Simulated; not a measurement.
## What other settings do to the phonons of TlBi (model cell, started as rocksalt type)

Wanted: the effect of changed and faulty phonon settings on TlBi (model cell, started as rocksalt type).

Method: DFT PBEsol, scalar-relativistic, plane waves, norm-conserving pseudopotentials.

Report form: the programs' logs are mostly left out.

The structure was built from a prototype and need not be the compound's stable phase.

**1. Starting point**

It takes space group Fm-3m (No. 225, cubic). Conventional cell: a = 6.301 Å, b = 6.301 Å, c = 6.301 Å, α = 90.00°, β = 90.00°, γ = 90.00°. Nearest to Tl lie 6 Bi at 3.15 Å. Nearest to Bi lie 6 Tl at 3.15 Å. Farther neighbours are not listed.

Coordinates:

```cif
data_structure
_symmetry_space_group_name_H-M 'Fm-3m'
_symmetry_Int_Tables_number 225
_cell_length_a 6.3008
_cell_length_b 6.3008
_cell_length_c 6.3008
_cell_angle_alpha 90.000
_cell_angle_beta 90.000
_cell_angle_gamma 90.000
_cell_volume 250.14
loop_
_atom_site_label
_atom_site_type_symbol
_atom_site_symmetry_multiplicity
_atom_site_Wyckoff_symbol
_atom_site_fract_x
_atom_site_fract_y
_atom_site_fract_z
_atom_site_occupancy
Tl1 Tl 4 a 0.00000 0.00000 0.00000 1
Bi1 Bi 4 b 0.50000 0.00000 0.00000 1
```

**2. Zone-centre response**

The cell comes from relaxations at this level that are not shown. The zone centre is the only wavevector solved here; it holds the modes that light can see, as far as symmetry allows. No field response is asked, since the mesh shows no gap.

input.yaml

```yaml
crystal:
  lattice:
    - [0.0, 3.1503913009, 3.1503913009]
    - [3.1503913009, 0.0, 3.1503913009]
    - [3.1503913009, 3.1503913009, 0.0]
  atoms:
    - { symbol: Tl, position: [0.0, 0.0, 0.0] }
    - { symbol: Bi, position: [0.5, 0.5, 0.5] }
kpoints:
  mp_grid: { grid: [12, 12, 12] }
hamiltonian:
  xc: pbesol
  pseudopotentials: { kind: nc }
scf:
  occupations: { method: methfessel_paxton, width: 0.15 }
output:
  eigenvalues: true
phonons:
  method: dfpt
```

The run is started by

```sh
> dft run input.yaml --threads 4 --pin off --max-ram 7168MiB --backend cpu --events-out ev --progress --plain --runs-dir out
```

It took 30 s on 4 threads of Arm Neoverse V2, shared host; peak memory 1.8 GiB.

This step gave:

```yaml
volume_per_atom: 31.27 Å³
gap_on_the_k_mesh: 0 eV
sum_rule_residual_before_enforcement: 1.23e-4 eV/Å²
point_group: m-3m
highest_optical_mode_at_the_zone_centre_no_lo_to_term: 82.1 cm⁻¹
lowest_optical_zone_centre_mode: 82.1 cm⁻¹
```

Patterns of degenerate modes are one choice out of their space. The modes at Γ (shares of kinetic energy by element, %):

```tsv
mode	frequency (cm⁻¹)	symmetry	Tl %	Bi %
1	0.0	acoustic	49	51
2	0.0	acoustic	49	51
3	0.0	acoustic	49	51
4	82.1	T1u	51	49
5	82.1	T1u	51	49
6	82.1	T1u	51	49
```

Displacements in mode 4 (82.1 cm⁻¹), the largest set to 1:
```
Tl1  0.00  0.08  1.00
Bi2  0.00 -0.08 -0.98
```

Before it was imposed, the acoustic sum rule was missed by 1.2e-4 eV/Å². Small misses are needed for a sound result but don't prove that mesh and cutoff are converged. The lowest optical mode is real, 82.1 cm⁻¹.

**3. Test: one atom moved**

The change under test: one atom moved. Away from rest the second derivatives are not those of a minimum. Against the base run the input also has a cap on SCF iterations.

input.yaml, the sections that differ from step 2:

```yaml
crystal:
  lattice:
    - [0.0, 3.1503913009, 3.1503913009]
    - [3.1503913009, 0.0, 3.1503913009]
    - [3.1503913009, 3.1503913009, 0.0]
  atoms:
    - { symbol: Tl, position: [-0.0126968355, 0.0126968355, 0.0126968355] }
    - { symbol: Bi, position: [0.5, 0.5, 0.5] }
scf:
  occupations: { method: methfessel_paxton, width: 0.15 }
  max_iter: 100
# kpoints, hamiltonian, output, phonons: as in step 2
```

It took 90 s on 4 threads; peak memory 2.8 GiB.

The run finished. A setting was moved off its sound value on purpose, so it serves as a test and not as the result.

The fault put into the input: an atom off its rest position.

**4. Test: Fermi-Dirac smearing 0.25 eV**

The change under test: Fermi-Dirac smearing 0.25 eV. Smearing changes how the states near the Fermi level or the gap screen a displacement. Against the base run the input also has a 2×2×2 q mesh.

input.yaml

```yaml
crystal:
  lattice:
    - [0.0, 3.1503913009, 3.1503913009]
    - [3.1503913009, 0.0, 3.1503913009]
    - [3.1503913009, 3.1503913009, 0.0]
  atoms:
    - { symbol: Tl, position: [0.0, 0.0, 0.0] }
    - { symbol: Bi, position: [0.5, 0.5, 0.5] }
kpoints:
  mp_grid: { grid: [12, 12, 12] }
hamiltonian:
  xc: pbesol
  pseudopotentials: { kind: nc }
scf:
  occupations: { method: fermi_dirac, width: 0.25 }
output:
  eigenvalues: true
phonons:
  method: dfpt
  qmesh: [2, 2, 2]
  temperatures: { t_max: 1000, t_step: 50 }
  qpath:
    path:
      - [[0.0, 0.0, 0.0], [0.5, 0.0, 0.5], [0.625, 0.25, 0.625]]
      - [[0.375, 0.375, 0.75], [0.0, 0.0, 0.0], [0.5, 0.5, 0.5], [0.5, 0.25, 0.75], [0.5, 0.0, 0.5]]
    npoints: 10
```

It took 93 s on 4 threads; peak memory 3.1 GiB.

The run was cut off at the time limit after its SCF cycle had converged; no result of it is taken.

**5. Summary of results**

| Item | Value |
| --- | --- |
| highest optical mode at the zone centre (no LO-TO term), base | 82.1 cm⁻¹ |
| lowest optical zone-centre mode, base | 82.1 cm⁻¹ |

With one atom moved the modes at Γ move by up to 1.6 cm⁻¹, and the result is not to be trusted. With Fermi-Dirac smearing 0.25 eV the run was stopped at its time limit after 93 s, which says nothing on the setting. With no gap, or one that is small against the smearing, the frequencies hang on the k mesh and the smearing, most of all near Kohn anomalies. Spin-orbit coupling is left out, which can matter for the heavy elements here. The starting cell was built on a prototype and not taken from a measurement, so the phase need not exist. These are harmonic frequencies at zero temperature: anharmonic shifts, linewidths and thermal expansion are left out.

[Logs are printed without paths, hosts, clocks, repeated set-up lines and the standing remarks that a program may print on its own settings, such as how far it seeks lower states.]

[Hosts, paths, dates, database ids (printed as entryN), source tags and the programs' standing remarks are cut or masked in the printed files.]
